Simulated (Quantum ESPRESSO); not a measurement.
# Carriers in SiC (6H polytype, cell built by hand), part 7 of 8

How do electrons and holes move in SiC (6H polytype, cell built by hand)? Find the band edges, their curvature and the transport coefficients against doping.

Quantum ESPRESSO 7.5; DFT PBEsol, scalar-relativistic, plane waves, GBRV ultrasoft pseudopotentials.

So far. Step 4 (Ground state): At this level the gap is 2.01 eV on the k-mesh of the self-consistent run, which can miss the band edges. Step 6 (Bands along a path): On this path the gap is indirect, 1.92 eV, with the valence top at Γ and the conduction bottom between L and M. The least direct gap is 3.03 eV. The relaxed cell has a = 3.079, c = 15.105 Å (conventional setting).

## Step 9: Effective masses

Central differences along 13 directions give the curvature at each extremum. Two step lengths are used, which the caption names.

bands.in

```
&control
  verbosity = 'high'
   calculation = 'bands'
   prefix = 'x'
   outdir = './tmp'
   pseudo_dir = './pseudo'
/
&system
  nbnd = 42
   ibrav = 0
   nat = 12
   ntyp = 2
   ecutwfc = 45.0
   ecutrho = 270.0
   occupations = 'fixed'
/
&electrons
  diago_full_acc = .true.
  diago_thr_init = 1.0d-9
   conv_thr = 1.0d-12
   mixing_beta = 0.7
   electron_maxstep = 100
/
ATOMIC_SPECIES
 Si     28.0850  Si.upf
 C      12.0110  C.upf
CELL_PARAMETERS angstrom
     3.078603845    0.000000000    0.000000000
    -1.539301922    2.666149138    0.000000000
     0.000000000    0.000000000   15.105109465
ATOMIC_POSITIONS crystal
 Si     0.000000000   0.000000000  -0.000035801
 Si     0.333333333   0.666666667   0.166686323
 Si     0.666666667   0.333333333   0.333180140
 Si     0.000000000   0.000000000   0.499964199
 Si     0.666666667   0.333333333   0.666686323
 Si     0.333333333   0.666666667   0.833180140
 C      0.000000000   0.000000000   0.125313510
 C      0.333333333   0.666666667   0.291681486
 C      0.666666667   0.333333333   0.458174342
 C      0.000000000   0.000000000   0.625313510
 C      0.666666667   0.333333333   0.791681486
 C      0.333333333   0.666666667   0.958174342
K_POINTS crystal
 106
   0.000000000 -0.500000000  0.224823738 1
   0.019599001 -0.509799500  0.224823738 1
   0.000000000 -0.483026767  0.224823738 1
   0.000000000 -0.500000000  0.320985852 1
   0.013858586 -0.494927405  0.224823738 1
   0.013858586 -0.518931181  0.224823738 1
   0.013858586 -0.506929293  0.292820621 1
   0.013858586 -0.506929293  0.156826856 1
      [... 98 more points cut here ...]
```

The run is started by

```sh
OMP_NUM_THREADS=1 mpirun -n 4 pw.x -nk 4 -in bands.in > bands.out
```

What it wrote:

```text
[banner, memory and clock lines left out]
Program PWSCF v.7.5

     Atomic positions and unit cell read from directory:
     ./tmp/x.save/

     Message from routine setup:
     using ibrav=0 with symmetry is DISCOURAGED, use correct ibrav instead

     G-vector sticks info

     bravais-lattice index     =            0
     lattice parameter (alat)  =       5.8177  a.u.
     unit-cell volume          =     836.6787 (a.u.)^3
     number of atoms/cell      =           12
     number of atomic types    =            2
     number of electrons       =        48.00
     number of Kohn-Sham states=           42
     kinetic-energy cutoff     =      45.0000  Ry
     charge density cutoff     =     270.0000  Ry
     Exchange-correlation= SLA  PW   PSX  PSC
                           (   1   4  10   8   0   0   0)

     celldm(1)=   5.817718  celldm(2)=   0.000000  celldm(3)=   0.000000
     celldm(4)=   0.000000  celldm(5)=   0.000000  celldm(6)=   0.000000

     crystal axes: (cart. coord. in units of alat)
               a(1) = (   1.000000   0.000000   0.000000 )
               a(2) = (  -0.500000   0.866025   0.000000 )
               a(3) = (   0.000000   0.000000   4.906480 )

     reciprocal axes: (cart. coord. in units 2 pi/alat)
               b(1) = (  1.000000  0.577350 -0.000000 )
               b(2) = (  0.000000  1.154701  0.000000 )
               b(3) = (  0.000000 -0.000000  0.203812 )

     PseudoPot. # 1 for Si read from file:
     ./pseudo/Si.upf
     Pseudo is Ultrasoft + core correction, Zval =  4.0
     Using radial grid of  899 points,  6 beta functions with:
                l(1) =   0
                l(2) =   0
                l(3) =   1
                l(4) =   1
                l(5) =   2
                l(6) =   2
     Q(r) pseudized with  8 coefficients,  rinner =    0.900   0.900   0.900
                                                       0.900   0.900

     PseudoPot. # 2 for C  read from file:
     ./pseudo/C.upf
     Pseudo is Ultrasoft + core correction, Zval =  4.0
     Using radial grid of  721 points,  4 beta functions with:
                l(1) =   0
                l(2) =   0
                l(3) =   1
                l(4) =   1
     Q(r) pseudized with  8 coefficients,  rinner =    1.100   1.100   1.100

     atomic species   valence    mass     pseudopotential
     Si                4.00    28.08500     Si( 1.00)
     C                 4.00    12.01100     C ( 1.00)

     12 Sym. Ops. (no inversion) found ( 6 have fractional translation)

   Cartesian axes

     site n.     atom                  positions (alat units)
         1        Si     tau(   1) = (   0.0000000   0.0000000  -0.0001757  )
         2        Si     tau(   2) = (  -0.0000000   0.5773503   0.8178432  )
         3        Si     tau(   3) = (   0.5000000   0.2886751   1.6347418  )
         4        Si     tau(   4) = (   0.0000000   0.0000000   2.4530645  )
         5        Si     tau(   5) = (   0.5000000   0.2886751   3.2710834  )
         6        Si     tau(   6) = (  -0.0000000   0.5773503   4.0879820  )
         7        C      tau(   7) = (   0.0000000   0.0000000   0.6148483  )
         8        C      tau(   8) = (  -0.0000000   0.5773503   1.4311295  )
         9        C      tau(   9) = (   0.5000000   0.2886751   2.2480234  )
        10        C      tau(  10) = (   0.0000000   0.0000000   3.0680885  )
        11        C      tau(  11) = (   0.5000000   0.2886751   3.8843697  )
        12        C      tau(  12) = (  -0.0000000   0.5773503   4.7012636  )

   Crystallographic axes

     site n.     atom                  positions (cryst. coord.)
         1        Si     tau(   1) = (  0.0000000  0.0000000 -0.0000358  )
         2        Si     tau(   2) = (  0.3333333  0.6666667  0.1666863  )
         3        Si     tau(   3) = (  0.6666667  0.3333333  0.3331801  )
         4        Si     tau(   4) = (  0.0000000  0.0000000  0.4999642  )
         5        Si     tau(   5) = (  0.6666667  0.3333333  0.6666863  )
         6        Si     tau(   6) = (  0.3333333  0.6666667  0.8331801  )
         7        C      tau(   7) = (  0.0000000  0.0000000  0.1253135  )
         8        C      tau(   8) = (  0.3333333  0.6666667  0.2916815  )
         9        C      tau(   9) = (  0.6666667  0.3333333  0.4581743  )
        10        C      tau(  10) = (  0.0000000  0.0000000  0.6253135  )
        11        C      tau(  11) = (  0.6666667  0.3333333  0.7916815  )
        12        C      tau(  12) = (  0.3333333  0.6666667  0.9581743  )

     number of k points=   106
                       cart. coord. in units 2pi/alat
        k(    1) = (   0.0000000  -0.5773503   0.0458218), wk =   0.0188679
        k(    2) = (   0.0195990  -0.5773503   0.0458218), wk =   0.0188679
        k(    3) = (   0.0000000  -0.5577513   0.0458218), wk =   0.0188679
        k(    4) = (   0.0000000  -0.5773503   0.0654208), wk =   0.0188679
        k(    5) = (   0.0138586  -0.5634917   0.0458218), wk =   0.0188679
        k(    6) = (   0.0138586  -0.5912089   0.0458218), wk =   0.0188679
        [...]

                       cryst. coord.
        k(    1) = (   0.0000000  -0.5000000   0.2248237), wk =   0.0188679
        k(    2) = (   0.0195990  -0.5097995   0.2248237), wk =   0.0188679
        k(    3) = (   0.0000000  -0.4830268   0.2248237), wk =   0.0188679
        k(    4) = (   0.0000000  -0.5000000   0.3209859), wk =   0.0188679
        k(    5) = (   0.0138586  -0.4949274   0.2248237), wk =   0.0188679
        k(    6) = (   0.0138586  -0.5189312   0.2248237), wk =   0.0188679
        [...]

     Dense  grid:    62741 G-vectors     FFT dimensions: (  32,  32, 150)

     Smooth grid:    34261 G-vectors     FFT dimensions: (  25,  25, 128)

     Dynamical RAM for                 wfc:       2.73 MB

     Dynamical RAM for     wfc (w. buffer):       2.73 MB

     Dynamical RAM for           str. fact:       1.91 MB

     Dynamical RAM for           local pot:       0.00 MB

     Dynamical RAM for          nlocal pot:      10.15 MB

     Dynamical RAM for                qrad:       2.64 MB

     Dynamical RAM for          rho,v,vnew:       6.39 MB

     Dynamical RAM for           G-vectors:       3.85 MB

     Dynamical RAM for          h,s,v(r/c):       0.32 MB

     Dynamical RAM for          <psi|beta>:       0.10 MB

     Dynamical RAM for                 psi:       5.47 MB

     Dynamical RAM for                hpsi:       5.47 MB

     Dynamical RAM for                spsi:       5.47 MB

     Dynamical RAM for      wfcinit/wfcrot:       5.51 MB

     Dynamical RAM for           addusdens:      46.67 MB

     The potential is recalculated from file :
     ./tmp/x.save/charge-density

     Starting wfcs are   48 randomized atomic wfcs

     Band Structure Calculation
     Davidson diagonalization with overlap

     Computing kpt #:     1  of    27 on this pool

     Computing kpt #:     2  of    27 on this pool

     Computing kpt #:     3  of    27 on this pool

     Computing kpt #:     4  of    27 on this pool

     Computing kpt #:     5  of    27 on this pool

     Computing kpt #:     6  of    27 on this pool

     Computing kpt #:     7  of    27 on this pool

     Computing kpt #:     8  of    27 on this pool

     Computing kpt #:     9  of    27 on this pool

     Computing kpt #:    10  of    27 on this pool

     Computing kpt #:    11  of    27 on this pool

     Computing kpt #:    12  of    27 on this pool

     Computing kpt #:    13  of    27 on this pool

     Computing kpt #:    14  of    27 on this pool

     Computing kpt #:    15  of    27 on this pool

     Computing kpt #:    16  of    27 on this pool

[...]
Computing kpt #:    20  of    27 on this pool

     Computing kpt #:    21  of    27 on this pool

     Computing kpt #:    22  of    27 on this pool

     Computing kpt #:    23  of    27 on this pool

     Computing kpt #:    24  of    27 on this pool

     Computing kpt #:    25  of    27 on this pool

     Computing kpt #:    26  of    27 on this pool

     Computing kpt #:    27  of    27 on this pool

     ethr =  1.00E-09,  avg # of iterations = 54.2

     End of band structure calculation

          k = 0.0000-0.5774 0.0458 (  4264 PWs)   bands (ev):

    -2.5045  -2.3885  -2.0949  -1.7566  -1.3771  -1.0573   0.9515   1.1525
     1.6857   1.7847   2.4357   2.6485   4.9352   5.0846   6.2259   6.2290
     6.2510   6.4549   6.8127   7.3948   7.4120   7.8064   7.8954   8.3131
    11.3793  11.5339  12.6256  13.0618  14.0202  14.2431  14.6633  15.0640
    16.1349  16.2061  16.6750  17.0488  17.6109  17.7253  18.9190  19.5344
    19.6536  20.2579

          k = 0.0196-0.5774 0.0458 (  4264 PWs)   bands (ev):

    -2.5001  -2.3843  -2.0910  -1.7533  -1.3744  -1.0556   0.9562   1.1569
     1.6897   1.7889   2.4379   2.6517   4.9352   5.0877   6.1889   6.2203
     6.2464   6.4307   6.7878   7.3422   7.4268   7.8016   7.8878   8.2885
    11.4048  11.5675  12.6616  13.0868  14.0399  14.2603  14.6858  15.0766
    16.1368  16.2174  16.6637  16.9875  17.6502  17.7445  18.8588  19.5469
    19.7111  20.2850

          k = 0.0000-0.5578 0.0458 (  4265 PWs)   bands (ev):

    -2.5563  -2.4137  -2.1163  -1.7515  -1.3714  -1.0472   0.9629   1.1779
     1.6494   1.8605   2.3829   2.7412   4.8219   5.1816   6.1423   6.2299
     6.3400   6.4588   6.8165   7.3984   7.4108   7.8159   7.8988   8.3162
    11.3875  11.5420  12.6313  13.0683  14.0227  14.2555  14.6632  15.0755
    16.1119  16.2410  16.6786  17.0496  17.6137  17.7351  18.9202  19.4596
    19.7229  20.2520

          k = 0.0000-0.5774 0.0654 (  4270 PWs)   bands (ev):

    -2.4920  -2.4139  -2.0479  -1.8239  -1.3074  -1.0930   0.9513   1.0827
     1.7784   1.8940   2.3593   2.5448   5.0507   5.1746   6.0925   6.1126
     6.2481   6.3975   6.9052   7.2862   7.5462   7.8078   7.9913   8.2681
    11.3839  11.4980  12.6748  12.9516  14.0502  14.3756  14.5804  15.0790
    16.0842  16.3232  16.7701  16.9936  17.3850  17.6188  19.2374  19.5259
    19.8160  20.1794

     [... levels at further points cut ...]
          k = 0.0085-0.0085-0.0085 (  4272 PWs)   bands (ev):

    -6.0169  -5.5230  -5.4269  -4.0189  -3.8566  -2.4140   0.8154   3.0536
     3.3566   6.8794   7.1914   8.2993   8.3072   8.4847   8.4923   8.6008
     8.6080   9.0644   9.0705   9.1587   9.1643   9.4206   9.4563   9.4628
    14.5997  14.7660  15.1793  15.6841  15.7435  16.0790  16.3043  16.3156
    16.5291  16.5445  16.7620  16.8424  16.8513  16.9930  17.0046  17.3102
    17.3601  17.5068

     XML data file, pseudopotentials, collected wavefunctions
```

Wall time 98 s (4 MPI ranks of Arm Neoverse V1, shared host); peak memory 0.1 GiB.

Numbers from this step:

| Quantity | Value |
| --- | --- |
| gap | 1.915 eV |
| least direct gap at the extrema | 3.066 eV |

Principal masses from central differences at 0.008 and 0.03 1/Å; none where several bands meet, where no mass tensor could be fitted or where the gap at the point is too small for a parabola; 0.04 and 0.08 1/Å away from Γ, extrapolated to zero step, since the plane-wave count jumps with k. Band extrema:

```
      band          point  k1    k2      k3  valleys in the zone  degeneracy  E - E_VBM (eV)  direct gap there (eV)  m1 (m_e)  m2 (m_e)  m3 (m_e)  DOS mass of one valley (m_e)  conductivity mass (m_e)  non-parabolicity (1/eV)
conduction  (0,-0.5,0.22)   0  -0.5  0.2248                    6           1           1.915                  3.066     0.236     0.738      1.65                         0.659                    0.484                        -
   valence              Γ   0     0       0                    1           2               0                  5.127         -         -         -                             -                        -                        -
```

Cartesian directions of the cell; blank where a level close by bends the branch within the step. Directional masses, by row:

```
      band          point  branch from the edge  offset from the edge (eV)  m along 100 (m_e)  m along 010 (m_e)  m along 001 (m_e)  m along 110 (m_e)  m along 101 (m_e)  m along 011 (m_e)  m along 111 (m_e)
conduction  (0,-0.5,0.22)                     1                          0              0.236              0.739               1.65              0.358              0.413               1.02              0.484
   valence              Γ                     1                          0                  -                  -               1.62                  -                  -                  -                  -
   valence              Γ                     2                          0              0.305              0.305               1.62              0.305              0.515              0.515              0.419
   valence              Γ                     3                     0.0361               1.51               1.51              0.203               1.51              0.358              0.358              0.481
```

The refined gap is 1.915 eV, 91 meV under the value on the ground-state mesh, which misses an extremum.

(Part 7 of 8 ends here.)

[Launcher and loader lines and one remark on files are left out of these logs.]

[Logs are printed without paths, hosts, clocks, repeated set-up lines and the standing remarks that a program may print on its own settings, such as how far it seeks lower states.]

[Hosts, paths, dates, database ids (printed as entryN), source tags and the programs' standing remarks are cut or masked in the printed files.]
